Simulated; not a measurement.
Records of electronic-structure calculations.

**λ, α²F and ρ(T) of Pd-Rh-Rh-Pd stack of (111) layers**

The cell holds 4 atoms: 2 Pd and 2 Rh. Its edges and angles: a = 2.676 Å, b = 2.676 Å, c = 36.964 Å, α = 90.0°, β = 90.0°, γ = 120.0°. Vacuum lies along c.

| Quantity | Value |
| --- | --- |
| method | DFT PBEsol, scalar-relativistic, plane waves, PAW; PAW set soft_1 |
| program | unnamed code |
| settings of one run | cutoff 420 eV, 12×12×1 k-mesh, Methfessel-Paxton occupations, smearing width 0.2 eV, 24×24×1 scattering mesh, 3×3×1 q-mesh, PAW set soft 1 |
| cost | 9 runs, 40 min in all on 4 threads of Arm Neoverse V2, shared host (the runs of this entry) |
| notes | Values taken over the cell’s volume include its vacuum. The program’s warnings: symmetry narrowed by fft grid. The structure is a hand-built model. In the run quoted no mode is imaginary at the wavevectors of the 3×3×1 mesh; wavevectors off that mesh are interpolated. Only scattering by harmonic phonons counts; impurities, grain boundaries and thermal expansion are left out. The structure was built by hand as an ordered model, and its stability against other phases was not tested. |
| run | PBEsol, q 3×3×1, k 12×12×1, scattering 24×24×1 |
| coupling constant λ | 0.218 |
| log mean phonon energy ħω_log | 18.1 meV |
| states at the Fermi level | 2.38 states/eV/spin/cell |
| sheet resistance at 300 K | 64.0 Ω per square |
| change between its two finest scattering meshes | λ 10 %, resistivity at 300 K 4 % |
| time of that run | 14 min |

On the last rung that gave a resistivity at the base settings (q 3×3×1, k 12×12×1, scattering 24×24×1), Pd-Rh-Rh-Pd stack of (111) layers has λ = 0.22 and a phonon-limited sheet resistance of 64.0 Ω per square at 300 K.

[Hosts, paths, dates, database ids (printed as entryN), source tags and the programs' standing remarks are cut or masked in the printed files.]
